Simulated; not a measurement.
## KH (model cell, started as zinc blende): vibrational entropy S against temperature, fitted and tested on a withheld row

System: KH (model cell, started as zinc blende), 1 K and 1 H in the cell, space group F-43m. Cell as run: a = 4.332, b = 4.332, c = 4.332 Å, angles 60.0, 60.0, 60.0°, 2 atoms. From the study “KH (model cell, started as zinc blende): from the cell to its phonons”.

Method: DFT PBEsol, scalar-relativistic, plane waves, PAW; PAW set soft_1. Settings shared by all rows: cutoff 420 eV, 8×8×8 k-mesh, 4×4×4 q-mesh, fixed occupations, PAW set soft 1. The program's warnings: phonon interpolation lacks quadrupole term. Without the field, the optical modes at Γ form one degenerate level at 526 cm⁻¹. With the macroscopic field of the longitudinal modes the top of the zone-centre spectrum lies at 765 cm⁻¹, against 526 cm⁻¹ without it. The starting cell was built on a prototype and not taken from a measurement, so the phase need not exist. These are harmonic frequencies at zero temperature: anharmonic shifts, linewidths and thermal expansion are left out.

Harmonic thermodynamic functions per atom, from the density of states. Interpolated from a 4×4×4 q mesh.

Results; the value marked ? is withheld:

| temperature (K) | vibrational entropy S (J/mol-atom/K) |
| --- | --- |
| 0 | 0.00 |
| 50 | 5.49 |
| 100 | 12.23 |
| 200 | 21.19 |
| 300 | 28.08 |
| 400 | ? |
| 500 | 38.58 |
| 600 | 42.68 |
| 700 | 46.25 |
| 800 | 49.39 |
| 900 | 52.20 |
| 1000 | 54.74 |

Choose a law, fit it, and give the withheld vibrational entropy S (temperature = 400 K).

**Law.** At high temperature the harmonic entropy is S = 3R [ln(T/θ₀) + 1] + b/T², with kθ₀ the geometric mean of ħω, so S − 3R ln T is a straight line in 1/T² (3R = 24.943 J/(mol K), T in K). Only rows from 300 K up are used. In symbols, S − 3R ln T = c0 + c1 (10⁴/T²), with vibrational entropy S in J/mol-atom/K.

**Fit.** Least squares on 7 rows: the means are 0.0338953 for 10⁴/T² and -116.721 for S − 3R ln T; the sums about the means are Sxx = 0.00758787 and Sxy = 0.251703. So c1 = Sxy/Sxx = 33.1717 and c0 = -116.721 − c1 × 0.0338953 = -117.845.

| temperature (K) | 10⁴/T² | S − 3R ln T | computed | fit | computed − fit |
| --- | --- | --- | --- | --- | --- |
| 300 | 0.11111 | -114.1917 | 28.08 | 28.112 | -0.032 |
| 500 | 0.04 | -116.4335 | 38.58 | 38.495 | 0.085 |
| 600 | 0.027778 | -116.8812 | 42.68 | 42.638 | 0.042 |
| 700 | 0.020408 | -117.1562 | 46.25 | 46.238 | 0.012 |
| 800 | 0.015625 | -117.3469 | 49.39 | 49.410 | -0.020 |
| 900 | 0.012346 | -117.4749 | 52.20 | 52.239 | -0.039 |
| 1000 | 0.01 | -117.5629 | 54.74 | 54.790 | -0.050 |

The intercept is 3R (1 − ln θ₀), so θ₀ = exp(1 − c0/3R) = 306 K, or 213 cm⁻¹.

**Prediction.** At temperature = 400 K, 10⁴/T² = 0.0625, the fit gives S − 3R ln T = -115.7718, so the law predicts 33.676 J/mol-atom/K. The computed value is 33.78 J/mol-atom/K, 0.104 above the prediction (0.3 % of it). The row lies between fitted rows, so this is an interpolation.

Run time: 40 s on 4 threads of Intel Xeon Platinum 8488C (Sapphire Rapids), shared host (DFPT phonons, PBEsol, KH, 2 atoms, k-mesh 8×8×8, cutoff 420 eV, q-mesh 4×4×4).

[Hosts, paths, dates, database ids (printed as entryN), source tags and the programs' standing remarks are cut or masked in the printed files.]
